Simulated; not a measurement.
# Supercells of liquid ZrO2 at 3073 K (114 atoms): plane waves and support functions, part 2 of 2

How do plane waves and support functions scale when liquid ZrO2 at 3073 K (114 atoms) is repeated?

Kohn-Sham DFT, PBE, PAW (set soft_1), plane waves.

The cell: 76 O and 38 Zr. The starting topology of bonds comes from the classical model.

So far. Step 7 (Truncated density matrix, 912 atoms): The energy lies 2.94 meV/atom below the dense-mesh reference, and 2.9 meV/atom below plane waves of the same size, an offset between the two bases that leaves the sampling error alike. Step 8 (Support functions, 3078 atoms): The energy lies 2.87 meV/atom below the dense-mesh reference.

## 9. Truncated density matrix, 3078 atoms

Cutting the density matrix at a range is meant to remove the step that grows fastest with size; it needs a cell with a gap.

This step: Kohn-Sham DFT, PBE, PAW (set soft_1), localised support functions (medium), truncated density matrix.

Input file input.yaml:

```yaml
crystal:
  lattice:
    - [11.82667, 0.0, 0.0]
    - [0.0, 11.82667, 0.0]
    - [0.0, 0.0, 11.82667]
  atoms:
    [... the 114 atom lines of step 2 ...]
  supercell: [3, 3, 3]
kpoints:
  mp_grid: { grid: [1, 1, 1] }
hamiltonian:
  xc: pbe
  pseudopotentials: { kind: paw, paw: { folder: soft_1 } }
scf:
  occupations: { method: fermi_dirac, width: 0.025 }
  eigensolver:
    kind:
      support_functions: { accuracy: medium, density_matrix: { truncated: {} } }
    mixed_precision: true
  mixing: { beta: 0.2 }
  max_iter: 150
output:
  forces: true
```

Started as:

```console
$ dft run input.yaml --threads 32 --pin off --max-ram 92160MiB --backend cuda --events-out ev --progress --plain --runs-dir out --max-vram 78GiB
```

Numbers of over 12 decimals in the logs are rounded to 6 here.

Log:

```text
Warning: scf.eigensolver.kind.support_functions: disabling space-group detection — the functions' gradient is summed over unrotated k-points, so no spatial operation reduces the k-mesh or symmetrises the density; time reversal is kept, so that k and −k are solved as one point where they differ and the mesh holds both, and exact exchange and, on two spinor components, a DFT+U term hold to it where the run has them: [...]
Warning: basis.ecutwfc = 464 eV, auto-derived: no grid that the accuracy of the support functions lays serves the files at the lower one that their records recommend; a deck with other species or settings can derive another value
settings of this run that can trade accuracy for cost: scf.eigensolver.mixed_precision: true; scf.eigensolver.kind.support_functions; scf.eigensolver.kind.support_functions.density_matrix.truncated [...]
[...]
GPU FFT provider: cuFFT
GPU libraries: cuBLAS 13.8.1, cuFFT 12.4.0, cuSOLVER 12.3.2
[...]
Crystal: 3078 atoms, lattice volume = 44663.340 Å³
Basis set: ecut = 464 eV, 1013669 PW (Γ), exchange–correlation on 500×500×500 points (8 copies of the dense FFT grid, shifted against one another)
Bands: 12632, of which v1, the nominal top of the filled ones, is band 12312 counted from 1 (12311 counted from 0)
Symmetry: 1 space group operations
k-points: 1
[...]
GPU buffer pool allocated for 15625000 grid points (all kernels)
Eigensolver: Support functions (medium, 192×192×192 points, laid for a spacing of at most 0.189343 Å, radius 3.728847 Å, up to 3.730526 Å in less dense regions, 1 species' potentials softened for the grid, 2 wholly corrected for its errors in the mean over positions, [...]
[...]
SCF iter   1: F=—  HF=-5459500.929744 eV  |F-HF|=—  |Δ(HF+E_count)|=         —  Δρ=6.50e-2  dr2=2.02e3  ethr=1.00e-1
[...]
SCF iter  23: F=—  HF=-5460851.093057 eV  |F-HF|=—  |Δ(HF+E_count)|=   8.27e-5  Δρ=3.15e-6  dr2=6.39e-6  ethr=4.67e-11  κ⁻¹=7.4e-5(r=7)
SCF iter  24: F=-5460851.092966 eV  HF=-5460851.092967 eV  |F-HF|=1.40e-7  |Δ(HF+E_count)|=   9.07e-5  Δρ=2.14e-6  dr2=3.05e-6  ethr=2.60e-11
WARN: states of the grid below an occupied one that the support functions miss were sought only among those that the levels near the highest filled one couple to: one that couples little to each, as a local one in a large cell, is not found (with such a state the run ended in a higher one, [...]
SCF 1 converged in 24 iterations: F = -5460851.602612 eV  dr2 = 3.05e-6
[...]
SCF converged after 24 iterations
Stability not checked: this state was not tested for a lower state beside it, because the mixer in use, unlike msr1, does not test its closes by its own steps (another_mixer; see scf.mixing.algorithm and scf.lower_state_search)
Free energy (F): -5460851.602612 eV
[...]
Internal energy: -5460851.602612 eV  (E = F + TS)
E sigma→0 (E₀):  -5460851.602612 eV
Fermi energy:    9.303578 eV
[...]
Σ components = -5460851.602612   (vs F -5460851.602612, Δ=0.00e0)
--- Forces (eV/Å), atoms counted from 1 ---
  atom   1  O     -1.31756053     0.35101698     0.59932088
  atom   2  O      0.02582540    -0.26102691     1.01839777
  atom   3  O     -1.90186054    -1.13372810     0.63384283
  atom   4  O      1.97704566     0.86344202     0.25658159
  atom   5  O      1.70752023     0.00903617     0.08757565
  atom   6  O     -0.31160491    -0.89748705     0.66526121
  [... forces on the other 3072 atoms ...]
  max |Σ_I F_I| component: 5.79e-2 eV/Å
```

Run time: 1.9 min. Hardware: 1 × NVIDIA GB200 with 32 threads of Arm Neoverse V2, shared host; peak memory 13 GiB; 3.2 min of CPU time.

That memory is the host's; the program planned up to 72.3 GiB on the GPU.

The program repeats the typed cell 3×3×3 times, 3078 atoms in all; totals in the log are those of the whole repeated cell, and force differences are taken after averaging over the copies of each atom.

The energy lies 2.86 meV/atom below the dense-mesh reference.

## 10. All sizes together

Differences are against the typed cell on a 2×2×2 mesh, which samples like Γ on 912 atoms (r.m.s. force component 1.42 eV/Å, gap 1.46 eV). Every repeated cell is solved at Γ, and forces are averaged over the copies of each atom. Hardware: 1 × NVIDIA GB200 with 32 threads of Arm Neoverse V2, shared host.

```
atoms  repeats                     basis  Δ force, r.m.s. (meV/Å)  Δ energy (meV/atom)  less plane waves of the same size (meV/atom)  gap (eV)  spread among copies (meV/Å)  SCF cycles     time  host memory (GiB)  planned on the GPU (GiB)
  114    1×1×1               plane waves                     8.63                0.372                                             -                    1.49                            -          16    1.5 s                1.2                       5.1
  114    1×1×1         support functions                     8.70                -2.51                                          -2.9                    1.49                            -          14      4 s                1.1                       5.3
  912    2×2×2               plane waves                    0.009                    0                                             -                    1.46                            0          18     35 s                2.7                        75
  912    2×2×2         support functions                    0.688                -2.95                                          -2.9                    1.46                        0.016          24     33 s                3.3                        30
  912    2×2×2  truncated density matrix                    0.683                -2.94                                          -2.9                       -                        0.008          22     26 s                3.2                        31
 3078    3×3×3         support functions                    0.697                -2.87                                             -                    1.47                         0.10          26  3.8 min                8.0                        68
 3078    3×3×3  truncated density matrix                     0.69                -2.86                                             -                       -                        0.094          24  1.9 min                 13                        72
```

## 11. The reference in detail

With the settings judged, the reference run is read for its physics.

Neighbours are counted within 3.02 Å (O-Zr).

Length of the force by element and coordination:

```
element  coordination  atoms  mean length of the force (eV/Å)  spread  least  most
      O           all     76                             1.89   0.796  0.538  4.66
      O             2      5                             1.70   0.697  0.538   2.4
      O             3     41                             1.77   0.703  0.667  3.64
      O             4     28                             2.12   0.896  0.997  4.66
      O             5      2                             1.78   0.615   1.17  2.40
     Zr           all     38                             2.87    1.23  0.969  6.45
     Zr             5      1                             3.79       0   3.79  3.79
     Zr             6     16                             2.52    1.09  0.969  5.40
     Zr             7     14                             3.19    1.36   2.05  6.45
     Zr             8      7                             2.90    1.11   1.22  4.72
```

Löwdin charges by element and coordination (they lack the spilled electrons, 0.036 e an atom on average):

```
element  coordination  atoms  mean charge (e)  spread   least    most
      O           all     76           -0.684  0.0459  -0.792  -0.605
      O             2      5           -0.674  0.0415  -0.731  -0.607
      O             3     41           -0.680  0.0482  -0.792  -0.606
      O             4     28           -0.691  0.0421  -0.785  -0.605
      O             5      2           -0.711   0.036  -0.747  -0.675
     Zr           all     38             1.48   0.057    1.38    1.57
     Zr             5      1             1.57       0    1.57    1.57
     Zr             6     16             1.49  0.0512    1.40    1.56
     Zr             7     14             1.46  0.0627    1.38    1.57
     Zr             8      7             1.47  0.0441    1.42    1.56
```

Density of states as counts of states in windows of 0.5 eV (from the Fermi level), total and some projections:

```
from (eV)  to (eV)  total   O p  Zr d
      -10     -7.5    0.0   0.0   0.0
     -7.5       -7    2.8   2.0   0.7
       -7     -6.5   14.7  10.4   3.5
     -6.5       -6   25.8  18.3   6.3
       -6     -5.5   37.9  27.2   8.9
     -5.5       -5   45.8  33.7   9.9
       -5     -4.5   49.0  37.3   9.5
     -4.5       -4   48.0  38.0   7.8
       -4     -3.5   47.6  39.2   6.4
     -3.5       -3   51.6  44.0   5.6
       -3     -2.5   47.2  41.5   4.1
     -2.5       -2   38.7  34.4   3.1
       -2     -1.5   29.6  26.6   2.1
     -1.5       -1   14.3  12.9   1.0
       -1     -0.5    3.2   2.9   0.2
     -0.5      0.5    0.0   0.0   0.0
      0.5        1    8.9   1.1   7.2
        1      1.5   20.6   2.7  16.6
      1.5        2   32.7   3.9  26.7
        2      2.5   41.8   5.2  33.4
      2.5        3   45.3   6.2  35.0
```

The curve was stored every 0.10 eV, coarse against its broadening of 0.08 eV, so these counts are rough.

Between -26 and -10 eV lie 152 more states.

The stored curve holds about 608 of the 912 electrons; the rest, give or take the few that broadening carries across the Fermi level, lie in deeper levels below its range.

Not all projections were asked for or kept, so they needn't add up to the total.

The levels nearest the highest filled one (over half full), pooled over k-points and spins:

```
level less the highest filled one (eV)  occupation
                               -0.0288           2
                                -0.026           2
                               -0.0063           2
                               -0.0037           2
                               -0.0035           2
                                     0           2
                                  1.46           0
                                  1.47           0
                                  1.47           0
                                  1.48           0
                                  1.49           0
                                  1.50           0
```

Mean Löwdin charges: O -0.68, Zr +1.48 e (they miss 0.45 % of the electrons, so they add up to more than the cell's charge). The largest share in the top eV of filled states is O p (91 % of the projected weight), and in the lowest eV of empty states Zr d (83 % of the projected weight).

## 12. Summary of results

| Property | Result |
| --- | --- |
| free energy per atom | -1774.1530 eV/atom |
| pressure | -9.625 GPa |
| r.m.s. force component | 1.422 eV/Å |
| gap (highest filled to lowest empty level) | 1.46 eV |
| wall time of the 8 DFT runs | 7.4 min |

What this shows: Repeating the cell at Γ samples more k-points: in plane waves the energy difference from the dense mesh goes from 0.372 meV/atom at 114 atoms to 0 at 912, and the force difference from 8.6 to 0.009 meV/Å; the gap goes from 1.49 to 1.46 eV. With plane waves, the time grows as the 1.5 power of the atom count between the two largest sizes, 114 and 912 atoms. The smaller run is short enough for fixed overheads to flatten this slope. With support functions, the time grows as the 1.6 power of the atom count between the two largest sizes, 912 and 3078 atoms. With the truncated density matrix, the time grows as the 1.2 power of the atom count between the two largest sizes, 912 and 3078 atoms. At 3078 atoms truncation (run in mixed precision) changes the energy by +0.0077 meV/atom and takes 0.50 times the time of the full density matrix. At equal size the support functions lie 2.9 meV/atom below plane waves, likely because their grid holds more waves than 420 eV; no run tests this. Support functions take 2.7 times the time of plane waves at 114 atoms and 0.95 times at 912, so the crossover lies within the series.

The highest filled and lowest empty levels differ by 1.46 eV (on the run's k-points); a semilocal functional tends to put such gaps too low. In a disordered cell it changes from sample to sample and from frame to frame.

What to keep in mind: The force components of 1.4 eV/Å r.m.s. come partly from thermal motion and partly from the difference between the classical potential and DFT. The stress is far from hydrostatic: its diagonal is -11.2, -10.4, -7.2 GPa, compression counted positive. The classical run held zero pressure, yet DFT finds -9.6 GPa in this frame, which points to a density or bond lengths far off those of this functional.

Calculation beside experiment:

```
             quantity  measured  this cell  difference  method of the measurement
nearest Zr–O distance     2.1 Å     2.13 Å      +1.4 %    X-ray diffraction, T(r)
```

The cell differs from the measured distances by up to 1.4 %. Distances of this cell are positions of the first main peak of g(r), or bond means where the peak is narrow; means over all bonds within a cutoff lie farther out for broad shells. The network comes from the model that made the cell; DFT did not move the atoms, so distances and counts test that model.

[Logs are printed without paths, hosts, clocks, repeated set-up lines and the standing remarks that a program may print on its own settings, such as how far it seeks lower states.]

[Hosts, paths, dates, database ids (printed as entryN), source tags and the programs' standing remarks are cut or masked in the printed files.]
